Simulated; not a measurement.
# Scatterers in a linear Al chain, part 2 of 4

Wanted: T(E), conductance and thermopower of the chain with each of a few defects.

DFT PBE, plane waves, PAW; relaxation of a chain's period (the session's first sound run).

So far, channels at the energy nearest the Fermi level, one spin: step 3 (the wire at its relaxed period) 2.

### Step 4. Relaxation of the scattering region, 15 atoms, defect H placed at the side, top site

This step: DFT PBE, plane waves, PAW; relaxation of a junction in a chain, ends held.

System of this step: linear Al chain, H placed at the side, top site. The cell holds 15 atoms: 14 Al and 1 H. Cell: a = 7.500 Å, b = 7.500 Å, c = 33.813 Å, α = 90.0°, β = 90.0°, γ = 90.0°. Regions: held atoms, 7 atoms (7 Al); free atoms, 8 atoms (7 Al and 1 H). Vacuum lies along a and b. The structure's axis is c.

8 atoms at the defect are free to relax, while 7 stay where the perfect chain has them, so that the ends still repeat as a lead.

File input.yaml:

```yaml
crystal:
  lattice:
    - [7.5, 0.0, 0.0]
    - [0.0, 7.5, 0.0]
    - [0.0, 0.0, 33.8126998914]
  atoms:
    - { symbol: Al, position: [0.5, 0.5, 0.0] }
    - { symbol: Al, position: [0.5, 0.5, 0.071428571] }
    - { symbol: Al, position: [0.5, 0.5, 0.142857143] }
    - { symbol: Al, position: [0.5, 0.5, 0.214285714] }
    - { symbol: Al, position: [0.5, 0.5, 0.285714286] }
    - { symbol: Al, position: [0.5, 0.5, 0.357142857] }
    - { symbol: Al, position: [0.5, 0.5, 0.428571429] }
    - { symbol: Al, position: [0.5, 0.5, 0.5] }
    - { symbol: Al, position: [0.5, 0.5, 0.571428571] }
    - { symbol: Al, position: [0.5, 0.5, 0.642857143] }
    - { symbol: Al, position: [0.5, 0.5, 0.714285714] }
    - { symbol: Al, position: [0.5, 0.5, 0.785714286] }
    - { symbol: Al, position: [0.5, 0.5, 0.857142857] }
    - { symbol: Al, position: [0.5, 0.5, 0.928571429] }
    - { symbol: H, position: [0.5, 0.696586667, 0.5] }
kpoints:
  mp_grid: { grid: [1, 1, 2] }
scf:
  occupations: { method: fermi_dirac, width: 0.05 }
hamiltonian:
  xc: pbe
relax:
  constraints: [{ sites: [0, 1, 2, 3, 11, 12, 13] }]
  f_tol: 0.03
  max_steps: 40
```

Run with:

```
$ dft run input.yaml --threads 4 --pin off --max-ram 8192MiB --backend cpu --events-out ev --progress --plain --runs-dir out
```

Numbers of over 12 decimals in the logs are rounded to 6 here.

The log of the run:

```text
[...]
Crystal: 15 atoms, lattice volume = 1901.964 Å³
Basis set: ecut = 420 eV, 37217 PW (Γ), exchange–correlation on 108×108×480 points (8 copies of the dense FFT grid, shifted against one another)
Bands: 37, of which v1, the nominal top of the filled ones, is band 22 counted from 1 (21 counted from 0)
Symmetry: 4 space group operations
[...]
k-points: 2
[...]
SCF iter   1: F=—  HF=-7513.776252 eV  |F-HF|=—  |Δ(HF+E_count)|=         —  Δρ=2.82e-3  dr2=2.40e0  ethr=1.77e-3  ⟨swp⟩=20.5  Hψ=475  notcnv=0
[...]
SCF iter   6: F=-7513.719626 eV  HF=-7513.719639 eV  |F-HF|=1.36e-5  |Δ(HF+E_count)|=   1.18e-5  Δρ=1.36e-5  dr2=2.03e-5  ethr=5.23e-8  ⟨swp⟩=3.5  Hψ=269  notcnv=0
SCF 1 converged in 6 iterations: F = -7513.719626 eV  dr2 = 2.03e-5
[...]
relax step   1: F+E_penalty+E_count = -7513.71962575 eV  Δ(F+E_penalty+E_count) = +0.000e0 eV  max|allowed force component| = 2.532e0 eV/Å  Δτ_max = 0.0000 Å  (6 SCF iters, dr2 threshold 2.25e-5 eV, accepted)
[...]
SCF iter   5: F=-7514.002681 eV  HF=-7514.002718 eV  |F-HF|=3.61e-5  |Δ(HF+E_count)|=   9.04e-5  Δρ=2.66e-5  dr2=6.83e-5  ethr=2.33e-7  ⟨swp⟩=3.0  Hψ=274  notcnv=0
SCF 2 converged in 5 iterations: F = -7514.002681 eV  dr2 = 6.83e-5
relax step   2: F+E_penalty+E_count = -7514.00268145 eV  Δ(F+E_penalty+E_count) = -2.831e-1 eV  max|allowed force component| = 8.038e-1 eV/Å  Δτ_max = 0.1961 Å  (5 SCF iters, dr2 threshold 1.00e-4 eV, accepted)
[...]
SCF iter   6: F=-7514.131384 eV  HF=-7514.131385 eV  |F-HF|=8.34e-7  |Δ(HF+E_count)|=   9.73e-6  Δρ=6.36e-6  dr2=2.75e-6  ethr=9.39e-8  ⟨swp⟩=3.0  Hψ=242  notcnv=0
SCF 3 converged in 6 iterations: F = -7514.131384 eV  dr2 = 2.75e-6
relax step   3: F+E_penalty+E_count = -7514.13138392 eV  Δ(F+E_penalty+E_count) = -1.287e-1 eV  max|allowed force component| = 1.942e-1 eV/Å  Δτ_max = 0.1948 Å  (6 SCF iters, dr2 threshold 4.04e-5 eV, accepted)
[... from here on, the SCF cycles and remarks between the steps are left out ...]
relax step   4: F+E_penalty+E_count = -7514.19876884 eV  Δ(F+E_penalty+E_count) = -6.738e-2 eV  max|allowed force component| = 1.250e-1 eV/Å  Δτ_max = 0.1942 Å  (8 SCF iters, dr2 threshold 2.36e-6 eV, accepted)
relax step   5: F+E_penalty+E_count = -7514.26646321 eV  Δ(F+E_penalty+E_count) = -6.769e-2 eV  max|allowed force component| = 1.662e-1 eV/Å  Δτ_max = 0.1958 Å  (8 SCF iters, dr2 threshold 9.76e-7 eV, accepted)
relax step   6: F+E_penalty+E_count = -7514.33988596 eV  Δ(F+E_penalty+E_count) = -7.342e-2 eV  max|allowed force component| = 1.678e-1 eV/Å  Δτ_max = 0.1949 Å  (7 SCF iters, dr2 threshold 1.14e-5 eV, accepted)
relax step   7: F+E_penalty+E_count = -7514.41093082 eV  Δ(F+E_penalty+E_count) = -7.104e-2 eV  max|allowed force component| = 1.692e-1 eV/Å  Δτ_max = 0.1938 Å  (6 SCF iters, dr2 threshold 2.82e-5 eV, accepted)
relax step   8: F+E_penalty+E_count = -7514.34927990 eV  Δ(F+E_penalty+E_count) = +6.165e-2 eV  max|allowed force component| = 9.326e-1 eV/Å  Δτ_max = 0.2000 Å  (7 SCF iters, dr2 threshold 2.86e-5 eV, rejected (line search))
relax step   9: F+E_penalty+E_count = -7514.44514100 eV  Δ(F+E_penalty+E_count) = -3.421e-2 eV  max|allowed force component| = 6.613e-2 eV/Å  Δτ_max = 0.0959 Å  (10 SCF iters, accepted)
relax step  10: F+E_penalty+E_count = -7514.45769361 eV  Δ(F+E_penalty+E_count) = -1.255e-2 eV  max|allowed force component| = 4.339e-2 eV/Å  Δτ_max = 0.1000 Å  (9 SCF iters, accepted)
SCF iter   1: F=—  HF=-7514.459736 eV  |F-HF|=—  |Δ(HF+E_count)|=         —  Δρ=4.31e-4  dr2=1.75e-2  ethr=9.99e-4  ⟨swp⟩=2.0  Hψ=151  notcnv=0  defer=2
[...]
SCF iter   8: F=-7514.459003 eV  HF=-7514.459003 eV  |F-HF|=1.72e-8  |Δ(HF+E_count)|=   1.10e-8  Δρ=7.35e-7  dr2=4.05e-8  ethr=2.33e-10  ⟨swp⟩=3.0  Hψ=271  notcnv=0
SCF 11 converged in 8 iterations: F = -7514.459003 eV  dr2 = 4.05e-8
[...]
relax step  11: F+E_penalty+E_count = -7514.45900279 eV  Δ(F+E_penalty+E_count) = -1.309e-3 eV  max|allowed force component| = 1.485e-2 eV/Å  Δτ_max = 0.0582 Å  (8 SCF iters, accepted)
SCF converged after 8 iterations
Free energy (F): -7514.459003 eV
[...]
Internal energy: -7514.284262 eV  (E = F + TS)
E sigma→0 (E₀):  -7514.371632 eV
Entropy (-TS):   -0.174741 eV (-11.649 meV/atom)
Fermi energy:    -2.446463 eV
[...]
--- Forces (eV/Å), atoms counted from 1 ---
  atom   1  Al     0.00000000    -0.05190707     0.00000000
  atom   2  Al     0.00000000     0.08622659     0.00861392
  atom   3  Al     0.00000000    -0.13904636    -0.25246068
  atom   4  Al     0.00000000     0.07396340     0.64159441
  atom   5  Al     0.00000000     0.00239704    -0.00952014
  atom   6  Al     0.00000000    -0.00206051     0.00128715
  atom   7  Al     0.00000000     0.00482765    -0.01484948
  atom   8  Al     0.00000000    -0.00345003     0.00000000
  atom   9  Al     0.00000000     0.00482765     0.01484948
  atom  10  Al     0.00000000    -0.00206051    -0.00128715
  atom  11  Al     0.00000000     0.00239704     0.00952014
  atom  12  Al     0.00000000     0.07396340    -0.64159441
  atom  13  Al     0.00000000    -0.13904636     0.25246068
  atom  14  Al     0.00000000     0.08622659    -0.00861392
  atom  15  H      0.00000000     0.00274470     0.00000000
  max |Σ_I F_I| component: 3.22e-6 eV/Å
--- Relaxed structure (11 steps of the walk, 10 accepted, 0 SCFs on fresh bases) ---
  F+E_penalty+E_count = -7514.45900279 eV   max|allowed force component| = 1.485e-2 eV/Å
  atoms:
    - { symbol: Al, position: [0.5, 0.5, 0.0] }
    - { symbol: Al, position: [0.5, 0.5, 0.071429] }
    - { symbol: Al, position: [0.5, 0.5, 0.142857143] }
    - { symbol: Al, position: [0.5, 0.5, 0.214286] }
    - { symbol: Al, position: [0.5, 0.392137, 0.285406] }
    - { symbol: Al, position: [0.5, 0.526923, 0.353858] }
    - { symbol: Al, position: [0.5, 0.463812, 0.428512] }
    - { symbol: Al, position: [0.5, 0.583634, 0.5] }
    - { symbol: Al, position: [0.5, 0.463812, 0.571488] }
    - { symbol: Al, position: [0.5, 0.526923, 0.646142] }
    - { symbol: Al, position: [0.5, 0.392137, 0.714594] }
    - { symbol: Al, position: [0.5, 0.5, 0.785714286] }
    - { symbol: Al, position: [0.5, 0.5, 0.857143] }
    - { symbol: Al, position: [0.5, 0.5, 0.928571] }
    - { symbol: H, position: [0.5, 0.799020, 0.5] }
```

Wall time 27 s (4 threads of Arm Neoverse V2, shared host); peak memory 1.5 GiB.

The steps of the relaxation:

```csv
step,energy less that of the first step (eV),largest force component (eV/Å)
1,0.0000,2.5321
2,-0.2831,0.8038
3,-0.4118,0.1942
4,-0.4791,0.1250
5,-0.5468,0.1662
6,-0.6203,0.1678
7,-0.6913,0.1692
8,-0.6297,0.9326
9,-0.7255,0.0661
10,-0.7381,0.0434
11,-0.7394,0.0148
```

Relaxation step 8 was tried and not accepted.

The run keeps the 4 symmetry operations that it works with, so distortions that break them were not tested.

The atoms that moved most (Å):

```csv
atom,dx,dy,dz,length
Al11,0.000,-0.809,0.010,0.809
Al5,0.000,-0.809,-0.010,0.809
H15,0.000,0.768,0.000,0.768
Al8,0.000,0.627,0.000,0.627
Al9,0.000,-0.271,0.002,0.271
Al7,0.000,-0.271,-0.002,0.271
Al10,0.000,0.202,0.111,0.230
Al6,0.000,0.202,-0.111,0.230
```

Numbers from this step:

| Item | Value |
| --- | --- |
| energy at zero smearing | -7514.3716 eV |

The largest force component on a free atom ends at 0.015 eV/Å, under the limit of 0.03. H ends nearest to Al at 1.62 Å. 3 atoms of the wire itself, hydrogen apart, moved by over 0.45 Å, up to 0.81 Å.

### Step 5. The open system, 15 atoms, defect H placed at the side, top site

This step: DFT PBE, plane waves, PAW; transmission of a junction in a chain.

The cell is now read as a scatterer between two semi-infinite leads, named by two sites one period apart. The scattering states in its self-consistent potential are matched to the leads' states at each energy. One point across is taken, as for a wire in vacuum.

File input.yaml:

```yaml
crystal:
  lattice:
    - [7.5, 0.0, 0.0]
    - [0.0, 7.5, 0.0]
    - [0.0, 0.0, 33.8126998914]
  atoms:
    - { symbol: Al, position: [0.5, 0.5, 0.0] }
    - { symbol: Al, position: [0.5, 0.5, 0.071428571] }
    - { symbol: Al, position: [0.5, 0.5, 0.142857143] }
    - { symbol: Al, position: [0.5, 0.5, 0.214285714] }
    - { symbol: Al, position: [0.5, 0.3921367358, 0.2854060945] }
    - { symbol: Al, position: [0.5, 0.5269226765, 0.3538576261] }
    - { symbol: Al, position: [0.5, 0.4638122602, 0.4285118077] }
    - { symbol: Al, position: [0.5, 0.5836338937, 0.5] }
    - { symbol: Al, position: [0.5, 0.4638122602, 0.5714881923] }
    - { symbol: Al, position: [0.5, 0.5269226765, 0.6461423739] }
    - { symbol: Al, position: [0.5, 0.3921367358, 0.7145939055] }
    - { symbol: Al, position: [0.5, 0.5, 0.785714286] }
    - { symbol: Al, position: [0.5, 0.5, 0.857142857] }
    - { symbol: Al, position: [0.5, 0.5, 0.928571429] }
    - { symbol: H, position: [0.5, 0.7990201245, 0.5] }
kpoints:
  mp_grid: { grid: [1, 1, 4] }
scf:
  occupations: { method: fermi_dirac, width: 0.05 }
hamiltonian:
  xc: pbe
output:
  transmission:
    e_range: [-2, 2]
    de: 0.035
    kmesh: [1, 1]
    reduced_basis: true
    leads: [[13, 0]]
  dos: { projected: true, e_range: [-4, 3] }
  write_potential: true
  write_density: true
  volumetric_format: npy
  elf: true
```

The log of the run:

```text
[...]
Crystal: 15 atoms, lattice volume = 1901.964 Å³
Basis set: ecut = 420 eV, 37217 PW (Γ)
Bands: 37, of which v1, the nominal top of the filled ones, is band 22 counted from 1 (21 counted from 0)
Symmetry: 4 space group operations
[...]
k-points: 3 of 4
[...]
SCF iter   1: F=—  HF=-7514.543004 eV  |F-HF|=—  |Δ(HF+E_count)|=         —  Δρ=2.90e-3  dr2=2.27e0  ethr=1.77e-3  ⟨swp⟩=15.7  Hψ=750  notcnv=0
[...]
SCF iter  11: F=-7514.459338 eV  HF=-7514.459338 eV  |F-HF|=4.55e-9  |Δ(HF+E_count)|=   4.88e-9  Δρ=3.41e-7  dr2=7.93e-9  ethr=2.33e-10  ⟨swp⟩=12.7  Hψ=268  notcnv=0
SCF 1 converged in 11 iterations: F = -7514.459338 eV  dr2 = 7.93e-9
[...]
transmission: 42 of 252 steps passed
transmission: 84 of 252 steps passed
[...]
transmission: 252 of 252 steps passed
WARN: The output density's exchange-correlation potential varies sharply where the density is thin. Do not read a vacuum level from v_tot or v_xc, or from such a field of the output density. On a cell that repeats whose density bears no net charge and no dipole along the vacuum's axis use v_es (v_loc + v_h of the components); under efield.dipole_correction with no amplitude use v_es + v_field, which holds any externa [...]
SCF converged after 11 iterations
Free energy (F): -7514.459338 eV
[...]
Internal energy: -7514.287403 eV  (E = F + TS)
E sigma→0 (E₀):  -7514.373370 eV
Entropy (-TS):   -0.171935 eV (-11.462 meV/atom)
Fermi energy:    -2.444866 eV
[...]
--- Band table (eV) ---
  k-point 0: bands = [... 18 lower, -2.6786, -2.6195, -2.6059, -2.4305, -2.2635, -2.2465, -2.1564, -1.8917, ... 11 higher]
  k-point 1: bands = [... 18 lower, -2.6681, -2.6592, -2.5477, -2.4340, -2.3668, -2.1692, -2.1287, -1.8807, ... 11 higher]
  k-point 2: bands = [... 18 lower, -2.6776, -2.6580, -2.4804, -2.4496, -2.4372, -2.1815, -2.0135, -1.9532, ... 11 higher]
--- Transmission ---
  basis      : 497 plane waves across, 42 finite elements along
  points     : 1, standing for a mesh of 1 x 1
  unconverged: the k-mesh may be too coarse, since an axis without vacuum has one point: set a kmesh with more there, and mesh_tolerance
[...]
crystal 0  : Al1, at the sites [13, 0], period 2.4152 Å, over 16.91 Å; its Hamiltonian steps by up to 29.9 meV: too much for a lead, lay more layers or, if its atoms are ordered, name the step of that order
[...]
filled         : 9.5 meV under the level at which it is neutral
    channels       : 2.000000e0 a spin
[...]
junction   : crystal 0 to crystal 0, 0.51 to 31.91 Å
    transmission   : 9.362929e-1 a spin
    error estimate : 5.874489e-4 a spin from the reduction of the transverse basis, at the most 7.733158e-4 at 1.955000 eV
    conductance    : 1.3049e14 S/m² at 300 K (1.3062e14 on every other energy)
    error estimate : 0.1 % from the energy spacing and 0.0 % from band edges of the leads and from resonances (wavevectors taken as independent; lower de), 0.0 % from the reduction of the transverse basis, 2.6 % from the steps of its leads' Hamiltonians or their offsets (lay more layers), 0.3 % from the distance to neutral
    resistance     : 4.0333e-3 Ω µm² beyond half of each lead's own
```

Run time: 19 s. Hardware: 4 threads; peak memory 1.4 GiB; 67 s of CPU time.

This step gave:

| Item | Value |
| --- | --- |
| energy at zero smearing | -7514.3734 eV |
| transmission at the energy nearest the Fermi level, one spin | 0.9363 |
| step of the lead's Hamiltonian | 29.9 meV |
| conductance of the junction | 0.9473 G₀ |

Table of transmission, one spin by energy, zero at the Fermi level:

```csv
energy (eV),"transmission, one spin"
-2.00,0.259
-1.90,0.301
-1.79,0.363
-1.69,0.459
-1.58,0.613
-1.48,0.845
-1.37,0.989
-1.23,0
-1.12,0
-1.02,0
-0.92,0
-0.81,0
-0.70,0
-0.60,0
-0.49,0
-0.39,0
-0.28,0.0824
-0.18,0.918
-0.07,0.950
-0.01,0.936
0.07,0.974
0.17,0.999
0.28,0.951
0.38,0.923
0.48,0.937
0.59,0.961
0.69,0.991
0.80,1.04
0.91,1.08
1.01,1.12
1.11,1.17
1.22,1.26
1.36,1.49
1.47,1.72
1.57,1.90
1.68,2.00
1.78,2.08
1.89,2.23
1.99,2.45
```

The open channels of the lead, one spin by energy, zero at the Fermi level:

```csv
energy (eV),"open channels of the lead, one spin"
-2.000,1
-1.790,1
-1.615,1
-1.405,1
-1.195,0
-0.985,0
-0.810,0
-0.600,0
-0.390,0
-0.215,2
-0.005,2
0.205,2
0.415,2
0.590,2
0.800,3
1.010,3
1.185,3
1.395,3
1.605,3
1.815,3
```

Projected DOS an atom over height of the atomic layer and energy from the Fermi level. Layers: Al Al Al Al Al Al Al Al Al Al Al Al Al Al (hydrogen named only where alone); broadened by a Gaussian of 0.15 eV, since few k-points sample the long cell.

Ten even steps from '_' (0.08 states/eV) to '@' (2.01 states/eV), each cell a mean:
```
::##::++==--++..++--==++::##
--==----==::==..==::==----==
++::++::==::++__++::==::++::
--====--++::##..##::++--====
++==--**====##..##====**--==
++++####--**##..##**--####++
%%@@@@##**%%##::##%%**##@@@@
%%%%####@@%%++..++%%@@####%%
......::::::______::::::....
____________________________
______........__........____
______..................____
________....______....______
____________________________
::....______......______....
____________________________
____......__..::..__......__
______..____......____..____
..____..................____
____________________________
__....__..............__....
____________________________
```
Columns: height of the atomic layer (Å) from 0 to 31.4; rows upwards: energy from the Fermi level (eV) from -3.98 to 1.47.

Valence density in the cb plane at fractional x = 0.500, with atoms of Al and H within 0.2 Å of it. It is the smooth field of the valence electrons, not physical close to the nuclei.

Values in units of 1e-1 e/Å³, 11 rows by 16 columns, each cell a mean:
```
0.0 0.0 0.0 0.0 0.0 0.0 0.0 0.2 0.4 0.1 0.0 0.0 0.0 0.0 0.0 0.0
0.0 0.0 0.0 0.1 0.0 0.0 0.1 1.9 4.1 0.3 0.0 0.0 0.1 0.1 0.0 0.0
0.1 0.1 0.3 0.4 0.2 0.1 0.3 3.4 7.3 0.6 0.1 0.1 0.3 0.4 0.2 0.1
0.3 0.4 1.1 1.4 0.8 0.5 0.8 2.0 2.5 1.2 0.5 0.6 1.2 1.3 0.6 0.3
1.0 1.2 1.9 1.3 2.2 1.4 2.2 1.9 1.2 2.5 1.4 1.9 1.8 1.5 1.6 0.9
2.0 2.1 2.6 1.2 3.1 1.3 2.3 2.5 1.9 3.0 1.1 2.7 2.0 1.7 2.8 1.5
1.7 1.7 2.3 1.4 2.0 1.5 1.6 1.2 1.0 1.6 1.2 2.1 1.5 1.8 2.5 1.0
1.6 1.7 1.0 0.5 0.7 1.0 0.7 0.3 0.2 0.5 0.9 0.9 0.5 0.7 1.6 1.5
0.8 0.8 0.3 0.1 0.2 0.2 0.1 0.1 0.0 0.1 0.2 0.2 0.1 0.2 0.6 0.9
0.2 0.2 0.1 0.0 0.0 0.0 0.0 0.0 0.0 0.0 0.0 0.0 0.0 0.0 0.1 0.2
0.0 0.0 0.0 0.0 0.0 0.0 0.0 0.0 0.0 0.0 0.0 0.0 0.0 0.0 0.0 0.0
```
Columns run along c (16.0 Å, from fractional 0.26 to 0.74 of the cell), rows up along b (7.5 Å). Atoms in or near the plane, at fractional coordinates: Al at (0.29, 0.39), Al at (0.35, 0.53), Al at (0.43, 0.46), Al at (0.50, 0.58), Al at (0.57, 0.46), Al at (0.65, 0.53), Al at (0.71, 0.39), H at (0.50, 0.80).

ELF in the cb plane at fractional x = 0.500, with atoms of Al and H within 0.2 Å of it. It is the smooth field of the valence electrons, not physical close to the nuclei.

Values in units of 1e-1, 11 rows by 16 columns, each cell a mean:
```
 0.0  0.0  0.1  0.2  0.0  0.0  1.3  8.9  9.8  4.3  0.0  0.0  0.1  0.1  0.0  0.0
 0.3  0.9  3.9  4.3  1.4  0.1  2.2  9.7 10.0  5.7  0.1  0.5  3.3  4.5  2.0  0.3
 1.7  3.4  7.9  8.0  4.2  0.6  1.6  8.8  9.8  4.2  0.5  2.2  7.1  8.4  5.7  1.4
 3.6  5.0  8.9  8.7  6.9  2.8  4.4  5.4  5.7  4.9  2.9  5.1  8.4  9.0  7.2  2.7
 5.8  6.5  7.2  4.3  8.7  4.8  8.1  5.2  3.1  8.9  4.7  7.9  6.0  5.4  8.2  4.7
 6.0  6.5  7.2  3.5  9.3  4.6  6.6  8.1  5.6  9.2  3.6  7.8  5.7  4.8  8.8  3.9
 5.0  5.2  8.6  5.1  8.8  5.3  6.6  7.4  6.1  8.3  4.2  8.3  6.6  6.7  7.4  3.3
 6.8  7.5  7.7  3.5  7.0  7.8  5.9  3.1  2.1  5.1  7.1  8.0  4.3  5.7  8.7  5.8
 8.5  9.1  6.7  1.8  4.2  5.4  2.5  0.4  0.2  1.4  4.5  5.3  2.1  4.3  8.8  9.0
 6.5  7.6  4.6  0.8  1.4  1.6  0.3  0.0  0.0  0.1  1.0  1.8  0.7  2.5  7.0  7.4
 1.7  2.0  0.6  0.0  0.0  0.0  0.0  1.4  2.6  0.2  0.0  0.1  0.0  0.2  1.5  2.1
```
Columns run along c (16.0 Å, from fractional 0.26 to 0.74 of the cell), rows up along b (7.5 Å). Atoms in or near the plane, at fractional coordinates: Al at (0.29, 0.39), Al at (0.35, 0.53), Al at (0.43, 0.46), Al at (0.50, 0.58), Al at (0.57, 0.46), Al at (0.65, 0.53), Al at (0.71, 0.39), H at (0.50, 0.80).

Electrostatic potential energy in the cb plane at fractional x = 0.500, with atoms of Al and H within 0.2 Å of it. With pseudopotentials it is smooth inside the atoms' cores, unlike the true potential.

Ten even steps from '0' (-21 eV) to '9' (2 eV), each cell a mean:
```
99999999999999999999999999999999999999999999
99999999999999999999999999999999999999999999
99999999999999999999975799999999999999999999
99999999999999999999930399999999999999999999
99999999999999999999851489999999999999999999
99999998888999999998753478999999998888999999
99999986446788888887311137888888886446899999
99999862001587655776125205775567862001689999
87778740340376200365125305630026730340378777
64235631551263022046301026402203631551366324
30101540110462155137643467304512640110452010
12540464224774022048887888501203774224650352
11430587777886311368999998631026887777851341
40002789999998755689999999875568999999873000
75346899999999888899999999988889999999986435
88788999999999999999999999999999999999998878
99999999999999999999999999999999999999999999
99999999999999999999999999999999999999999999
99999999999999999999999999999999999999999999
99999999999999999999999999999999999999999999
```
Columns run along c (16.0 Å, from fractional 0.26 to 0.74 of the cell; values clipped at the 3rd and 97th percentile), rows up along b (7.5 Å). Atoms in or near the plane, at fractional coordinates: Al at (0.29, 0.39), Al at (0.35, 0.53), Al at (0.43, 0.46), Al at (0.50, 0.58), Al at (0.57, 0.46), Al at (0.65, 0.53), Al at (0.71, 0.39), H at (0.50, 0.80).

By hand: the program gives 1.3049 × 10^14 S/m² over the cell's cross-section of 56.25 Å² = 5.625 × 10^-19 m², so one cell conducts 7.340 × 10^-5 S. Divided by G0 = 2e²/h = 7.748 × 10^-5 S this is 0.947 G0, a resistance of 13.6 kΩ.

The conductance is 0.947 G₀, with 2 channels a spin open in the lead. The lead's Hamiltonian steps by 29.9 meV, which the program calls too much for a lead.

(Part 2 of 4 ends here.)

[Logs are printed without paths, hosts, clocks, repeated set-up lines and the standing remarks that a program may print on its own settings, such as how far it seeks lower states.]

[Hosts, paths, dates, database ids (printed as entryN), source tags and the programs' standing remarks are cut or masked in the printed files.]
